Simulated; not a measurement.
# Thickness series of a Hf/Li2O/Hf junction, part 2 of 6

How fast does the current through Hf/Li2O/Hf fall with each added layer? Both electrodes are Hf hcp(0001); the barrier is Li2O fluorite(111) (whole trilayers). In the first transport cell, after relaxation, the nearest pair of electrode and barrier is Hf–Li at 3.46 Å, at a slant, at the lower face and Hf–Li at 3.69 Å, at a slant, at the upper one. All share a net of side 3.2 Å, which strains the lower electrode by +0.0 % and the barrier by -2.3 %, against typed lattice constants near PBE's. The first steps treat the bulk electrodes alone.

PBE DFT, plane waves, PAW files (the session's first sound run).

So far: The structure; Layer spacing of the electrode.

### Step 3. Relaxation

System of this step: Hf/Li2O/Hf. The cell holds 17 atoms: 8 Hf, 6 Li and 3 O. Its edges and angles: a = 3.200 Å, b = 3.200 Å, c = 42.867 Å, α = 90.0°, β = 90.0°, γ = 120.0°. Vacuum lies along c.

The starting distances are typed guesses, too rough for a quantity that is exponential in distance. A short slab in vacuum serves: only the barrier and the layers next to it are taken over, and later cells can add or drop layers in the barrier's middle. The dipole correction removes the field that unlike faces would set up across the vacuum.

The input, input.yaml:

```yaml
crystal:
  lattice:
    - [3.2, 0.0, 0.0]
    - [-1.6, 2.7712812921, 0.0]
    - [0.0, 0.0, 42.8671476311]
  atoms:
    - { symbol: Hf, position: [0.0, 0.0, 0.1866231005] }
    - { symbol: Hf, position: [0.33333333, 0.66666667, 0.2455260166] }
    - { symbol: Hf, position: [0.0, 0.0, 0.3044289327] }
    - { symbol: Hf, position: [0.33333333, 0.66666667, 0.3633318488] }
    - { symbol: Li, position: [0.66666667, 0.33333333, 0.420820145] }
    - { symbol: O, position: [0.0, 0.0, 0.436656116] }
    - { symbol: Li, position: [0.33333333, 0.66666667, 0.452492087] }
    - { symbol: Li, position: [0.0, 0.0, 0.484164029] }
    - { symbol: O, position: [0.33333333, 0.66666667, 0.5] }
    - { symbol: Li, position: [0.66666667, 0.33333333, 0.515835971] }
    - { symbol: Li, position: [0.33333333, 0.66666667, 0.547507913] }
    - { symbol: O, position: [0.66666667, 0.33333333, 0.563343884] }
    - { symbol: Li, position: [0.0, 0.0, 0.579179855] }
    - { symbol: Hf, position: [0.33333333, 0.66666667, 0.6366681512] }
    - { symbol: Hf, position: [0.0, 0.0, 0.6955710673] }
    - { symbol: Hf, position: [0.33333333, 0.66666667, 0.7544739834] }
    - { symbol: Hf, position: [0.0, 0.0, 0.8133768995] }
kpoints:
  mp_grid: { grid: [8, 8, 1] }
scf:
  occupations: { method: fermi_dirac, width: 0.1 }
  max_iter: 150
hamiltonian:
  xc: pbe
efield:
  axis: 3
  dipole_correction: true
relax:
  f_tol: 0.04
  max_steps: 60
output:
  forces: true
```

Launch:

```
$ dft run input.yaml --threads 4 --pin off --max-ram 10240MiB --backend cpu --events-out ev --progress --plain --runs-dir out
```

Numbers of over 12 decimals in the logs are rounded to 6 here.

What it wrote:

```text
[...]
Crystal: 17 atoms, lattice volume = 380.150 Å³
Basis set: ecut = 420 eV, 7523 PW (Γ), exchange–correlation on 48×48×576 points (8 copies of the dense FFT grid, shifted against one another)
Bands: 147, of which v1, the nominal top of the filled ones, is band 122 counted from 1 (121 counted from 0)
Symmetry: 6 space group operations
[...]
k-points: 10 of 64 (time reversal used)
[...]
SCF iter   1: F=—  HF=-128706.273595 eV  |F-HF|=—  |Δ(HF+E_count)|=         —  Δρ=7.69e-3  dr2=9.40e0  ethr=1.77e-3  p=0.004 e·Å  D=1.72e-3 V/Å  ΔV_dip=-0.07 eV  dr2_dipole=2.79e0  V_vac-E_F(+/−)=4.38/4.45 eV  ⟨swp⟩=5.5  Hψ=4688  notcnv=0  defer=29
efield: sawtooth ramp at fractional position 0.9500 (placed from the atoms, in the widest stretch of the axis that holds none; the zero of the levels goes with the place), width 0.1000; the density the first Hamiltonian is built on has a dipole p = 0.004 e·Å; the dipole correction subtracts the counter field D = 1.72e-3 V/Å, which shifts the + side's vacuum level by -0.07 eV against the − side's; the planar-averaged density in the ramp window peaks in size at 1.0e-4 e/Å³
[...]
SCF iter   2: F=—  HF=-128706.129964 eV  |F-HF|=—  |Δ(HF+E_count)|=   1.44e-1  Δρ=2.89e-3  dr2=1.59e-1  ethr=1.77e-3  p=0.000 e·Å  D=5.27e-6 V/Å  ΔV_dip=-0.00 eV  dr2_dipole=2.51e-3  V_vac-E_F(+/−)=4.34/4.34 eV  ⟨swp⟩=2.0  Hψ=1846  notcnv=0  defer=44
[...]
SCF iter   8: F=-128706.120504 eV  HF=-128706.120513 eV  |F-HF|=8.18e-6  |Δ(HF+E_count)|=   4.42e-6  Δρ=3.23e-5  dr2=1.04e-5  ethr=1.00e-12  p=0.000 e·Å  D=1.18e-4 V/Å  ΔV_dip=-0.01 eV  dr2_dipole=6.74e-7  V_vac-E_F(+/−)=4.35/4.35 eV  ⟨swp⟩=32.6  Hψ=22073  notcnv=3
WARN: efield: at this solve's end the planar-averaged density reaches 3.36e-5 e/Å³ inside the ramp window [0.9267, 0.0733] (bound 1e-5 e/Å³); the window's nearer edge stands 4.86 Å from this solve's nearest atom along the axis. Its work functions, free energy, forces, stress, dipole, levels and responses can be off, and this figure does not tell by how much. A short vacuum, a low `basis.ecutwfc` or `basis.ecutrho_ratio` and negative occupations (`scf.occupations.method`) can put density there. See the manual's quickstart, § The vacuum guard
SCF 1 converged in 8 iterations: F = -128706.120504 eV  dr2 = 1.04e-5
  Residual-converged pass: ⟨swp⟩=2.4  Hψ=1961  notcnv=0  max |occ|·‖R‖ = 3.6e-5 eV (tolerance 1.3e-4 eV)  dr2=1.04e-5  dr2_onsite=9.50e-7  max |Δocc| = 1.3e-13
[...]
relax step   1: F+E_penalty+E_count = -128706.12050435 eV  Δ(F+E_penalty+E_count) = +0.000e0 eV  max|allowed force component| = 9.093e-1 eV/Å  Δτ_max = 0.0000 Å  (8 SCF iters, dr2 threshold 4.00e-5 eV, accepted)
[...]
SCF iter   1: F=—  HF=-128706.704413 eV  |F-HF|=—  |Δ(HF+E_count)|=         —  Δρ=1.04e-2  dr2=1.73e0  ethr=7.02e-4  p=0.000 e·Å  D=1.18e-4 V/Å  ΔV_dip=-0.01 eV  dr2_dipole=8.43e-4  V_vac-E_F(+/−)=4.38/4.38 eV  ⟨swp⟩=1.1  Hψ=4711  notcnv=0  defer=35
efield: sawtooth ramp at fractional position 0.9500 (handed on by an earlier solve), width 0.1000; the density the first Hamiltonian is built on has a dipole p = 0.000 e·Å; the dipole correction subtracts the counter field D = 1.18e-4 V/Å, which shifts the + side's vacuum level by -0.01 eV against the − side's; the planar-averaged density in the ramp window peaks in size at 2.6e-5 e/Å³
[...]
SCF iter   2: F=—  HF=-128706.470237 eV  |F-HF|=—  |Δ(HF+E_count)|=   2.34e-1  Δρ=7.52e-3  dr2=6.56e-1  ethr=7.02e-4  p=0.000 e·Å  D=6.09e-5 V/Å  ΔV_dip=-0.00 eV  dr2_dipole=2.67e-4  V_vac-E_F(+/−)=4.24/4.24 eV  ⟨swp⟩=3.0  Hψ=3034  notcnv=0  defer=35
[...]
SCF iter   8: F=-128706.380580 eV  HF=-128706.380591 eV  |F-HF|=1.07e-5  |Δ(HF+E_count)|=   6.09e-7  Δρ=5.18e-5  dr2=1.85e-5  ethr=2.12e-8  p=0.000 e·Å  D=5.33e-5 V/Å  ΔV_dip=-0.00 eV  dr2_dipole=1.16e-7  V_vac-E_F(+/−)=4.31/4.32 eV  ⟨swp⟩=4.8  Hψ=5136  notcnv=0
[...]
SCF 2 converged in 8 iterations: F = -128706.380580 eV  dr2 = 1.85e-5
[...]
relax step   2: F+E_penalty+E_count = -128706.38058020 eV  Δ(F+E_penalty+E_count) = -2.601e-1 eV  max|allowed force component| = 7.806e-1 eV/Å  Δτ_max = 0.1948 Å  (8 SCF iters, dr2 threshold 5.17e-5 eV, accepted)
SCF iter   1: F=—  HF=-128706.692872 eV  |F-HF|=—  |Δ(HF+E_count)|=         —  Δρ=1.10e-2  dr2=1.79e1  ethr=3.10e-3  p=0.000 e·Å  D=5.33e-5 V/Å  ΔV_dip=-0.00 eV  dr2_dipole=1.23e-2  V_vac-E_F(+/−)=4.31/4.31 eV  ⟨swp⟩=4.0  Hψ=2930  notcnv=0  defer=2
[...]
SCF iter   8: F=-128706.489457 eV  HF=-128706.489468 eV  |F-HF|=1.04e-5  |Δ(HF+E_count)|=   5.52e-6  Δρ=2.31e-5  dr2=1.19e-5  ethr=1.56e-8  p=0.000 e·Å  D=7.13e-5 V/Å  ΔV_dip=-0.00 eV  dr2_dipole=1.24e-6  V_vac-E_F(+/−)=4.33/4.33 eV  ⟨swp⟩=4.6  Hψ=5390  notcnv=0
[...]
SCF 3 converged in 8 iterations: F = -128706.489457 eV  dr2 = 1.19e-5
relax step   3: F+E_penalty+E_count = -128706.48945732 eV  Δ(F+E_penalty+E_count) = -1.089e-1 eV  max|allowed force component| = 1.016e-1 eV/Å  Δτ_max = 0.1935 Å  (8 SCF iters, dr2 threshold 3.81e-5 eV, accepted)
[...]
relax step   4: F+E_penalty+E_count = -128706.52688181 eV  Δ(F+E_penalty+E_count) = -3.742e-2 eV  max|allowed force component| = 6.370e-2 eV/Å  Δτ_max = 0.1921 Å  (10 SCF iters, accepted)
[...]
relax step   5: F+E_penalty+E_count = -128706.53902782 eV  Δ(F+E_penalty+E_count) = -1.215e-2 eV  max|allowed force component| = 1.187e-1 eV/Å  Δτ_max = 0.1421 Å  (10 SCF iters, accepted)
[...]
relax step   6: F+E_penalty+E_count = -128706.54327893 eV  Δ(F+E_penalty+E_count) = -4.251e-3 eV  max|allowed force component| = 6.682e-2 eV/Å  Δτ_max = 0.1203 Å  (8 SCF iters, dr2 threshold 5.54e-6 eV, accepted)
SCF iter   1: F=—  HF=-128706.544468 eV  |F-HF|=—  |Δ(HF+E_count)|=         —  Δρ=6.66e-4  dr2=3.84e-2  ethr=1.80e-4  p=0.000 e·Å  D=4.09e-5 V/Å  ΔV_dip=-0.00 eV  dr2_dipole=9.10e-6  V_vac-E_F(+/−)=4.33/4.33 eV  ⟨swp⟩=2.0  Hψ=1962  notcnv=0  defer=44
[...]
SCF iter   7: F=-128706.543783 eV  HF=-128706.543783 eV  |F-HF|=1.18e-9  |Δ(HF+E_count)|=   2.25e-7  Δρ=3.51e-6  dr2=6.77e-8  ethr=4.10e-11  p=0.000 e·Å  D=5.85e-5 V/Å  ΔV_dip=-0.00 eV  dr2_dipole=1.29e-8  V_vac-E_F(+/−)=4.32/4.33 eV  ⟨swp⟩=5.2  Hψ=6164  notcnv=0
[...]
SCF 7 converged in 7 iterations: F = -128706.543783 eV  dr2 = 6.77e-8
relax step   7: F+E_penalty+E_count = -128706.54378329 eV  Δ(F+E_penalty+E_count) = -5.044e-4 eV  max|allowed force component| = 1.310e-2 eV/Å  Δτ_max = 0.0104 Å  (7 SCF iters, accepted)
NSCF: frozen V_eff on 10 k-points
the band table was solved once a step of the walk had ended and its energy, with any forces and stress, was formed, with the checks that follow a solve (6387 applications of the Hamiltonian). They found nothing against the state; the energy, forces and stress were not computed again (output.eigenvalues in the input reference)
SCF converged after 7 iterations
Free energy (F): -128706.543783 eV
[...]
Internal energy: -128706.183624 eV  (E = F + TS)
E sigma→0 (E₀):  -128706.363704 eV
Entropy (-TS):   -0.360159 eV (-21.186 meV/atom)
Fermi energy:    8.782558 eV
Dipole field:    D = 0.000169 V/Å  (p = 0.000356 e·Å, saw-weighted, corrected)
Work function:   Φ+ = 4.3219 eV   Φ− = 4.3297 eV
Levels:          The Fermi level and band energies are counted from a zero that moves with the ramp; work functions are not
Vacuum region:   at the solve's end the planar-averaged density reaches 8.69e-5 e/Å³ inside the ramp window [0.9284, 0.0750] (bound 1e-5 e/Å³)
[...]
--- Forces (eV/Å), atoms counted from 1 ---
  atom   1  Hf     0.00000000     0.00000000     0.00070501
  atom   2  Hf     0.00000000    -0.00000000    -0.00116613
  atom   3  Hf     0.00000000     0.00000000    -0.00105094
  atom   4  Hf     0.00000000    -0.00000000    -0.00252705
  atom   5  Li    -0.00000000     0.00000000    -0.00264835
  atom   6  O     -0.00000000     0.00000000     0.01310234
  atom   7  Li     0.00000000    -0.00000000    -0.00577545
  atom   8  Li     0.00000000     0.00000000    -0.00057447
  atom   9  O     -0.00000000     0.00000000     0.00741896
  atom  10  Li     0.00000000    -0.00000000    -0.00590183
  atom  11  Li     0.00000000     0.00000000     0.00050667
  atom  12  O      0.00000000     0.00000000     0.00244533
  atom  13  Li     0.00000000    -0.00000000    -0.00551993
  atom  14  Hf    -0.00000000    -0.00000000     0.00093363
  atom  15  Hf     0.00000000     0.00000000    -0.00031159
  atom  16  Hf     0.00000000    -0.00000000     0.00127738
  atom  17  Hf     0.00000000     0.00000000    -0.00085210
  max |Σ_I F_I| component: 6.15e-5 eV/Å
--- Band table (eV; the first three rows and the last of 10) ---
  k-point 0: bands = [... 118 lower, 9.2361, 9.3551, 9.8037, 9.8037, 9.8068, 9.8068, 9.8752, 9.8790, ... 21 higher]
  k-point 1: bands = [... 118 lower, 8.8602, 8.9550, 9.3278, 9.3298, 9.4199, 9.4410, 9.6628, 9.6791, ... 21 higher]
  k-point 2: bands = [... 118 lower, 8.1298, 8.1822, 8.6009, 8.6090, 8.7666, 8.7772, 9.4966, 9.5191, ... 21 higher]
  k-point 9: bands = [... 118 lower, 7.8041, 7.8049, 8.4815, 8.5240, 8.7709, 8.7745, 8.9816, 9.0061, ... 21 higher]
--- Relaxed structure (7 steps of the walk, 7 accepted, 0 SCFs on fresh bases) ---
  F+E_penalty+E_count = -128706.54378329 eV   max|allowed force component| = 1.310e-2 eV/Å
  atoms:
    - { symbol: Hf, position: [-8.783032986804205e-18, 6.914883952652112e-18, 0.177689] }
    - { symbol: Hf, position: [0.333333, 0.666667, 0.233064] }
    - { symbol: Hf, position: [-8.896855525596685e-18, 6.9148839526521064e-18, 0.295265] }
    - { symbol: Hf, position: [0.333333, 0.666667, 0.350792] }
    - { symbol: Li, position: [0.666667, 0.333333, 0.418983] }
    - { symbol: O, position: [-5.140668642170444e-18, 6.91488395265211e-18, 0.435069] }
    - { symbol: Li, position: [0.333333, 0.666667, 0.450753] }
    - { symbol: Li, position: [-4.979113475987352e-18, 6.914883952652111e-18, 0.482903] }
    - { symbol: O, position: [0.333333, 0.666667, 0.498131] }
    - { symbol: Li, position: [0.666667, 0.333333, 0.514279] }
    - { symbol: Li, position: [0.333333, 0.666667, 0.546333] }
    - { symbol: O, position: [0.666667, 0.333333, 0.561298] }
    - { symbol: Li, position: [-4.830699838140669e-18, 6.914883952652112e-18, 0.578218] }
    - { symbol: Hf, position: [0.333333, 0.666667, 0.652694] }
    - { symbol: Hf, position: [1.9306813425064978e-18, 6.914883952652103e-18, 0.708248] }
    - { symbol: Hf, position: [0.333333, 0.666667, 0.770450] }
    - { symbol: Hf, position: [1.8207508953828822e-18, 6.914883952652112e-18, 0.825832] }
```

It took 2.4 min on 4 threads of Arm Neoverse V1, shared host; peak memory 1.5 GiB.

Step by step:

```csv
step,energy less that of the first step (eV),largest force component (eV/Å)
1,0.0000,0.9093
2,-0.2601,0.7806
3,-0.3690,0.1016
4,-0.4064,0.0637
5,-0.4185,0.1187
6,-0.4228,0.0668
7,-0.4233,0.0131
```

The run keeps the 6 symmetry operations that it works with, so distortions that break them were not tested.

The atoms that moved most (Å):

```csv
atom,dx,dy,dz,length
Hf14,0.000,0.000,0.687,0.687
Hf16,0.000,0.000,0.685,0.685
Hf15,0.000,0.000,0.543,0.543
Hf4,0.000,0.000,-0.538,0.538
Hf2,0.000,0.000,-0.534,0.534
Hf17,0.000,0.000,0.534,0.534
Hf3,0.000,0.000,-0.393,0.393
Hf1,0.000,0.000,-0.383,0.383
```

Numbers from this step:

```
free energy  : -128706.5438 eV
Fermi energy : 8.783 eV
```

The largest force component on a free atom ends at 0.013 eV/Å. At one or more of this run's solves the program warned of density in the dipole ramp over its bound, where dipole, forces and levels can be off.

(Continued in part 3 of 6.)

[Logs are printed without paths, hosts, clocks, repeated set-up lines and the standing remarks that a program may print on its own settings, such as how far it seeks lower states.]

[Hosts, paths, dates, database ids (printed as entryN), source tags and the programs' standing remarks are cut or masked in the printed files.]
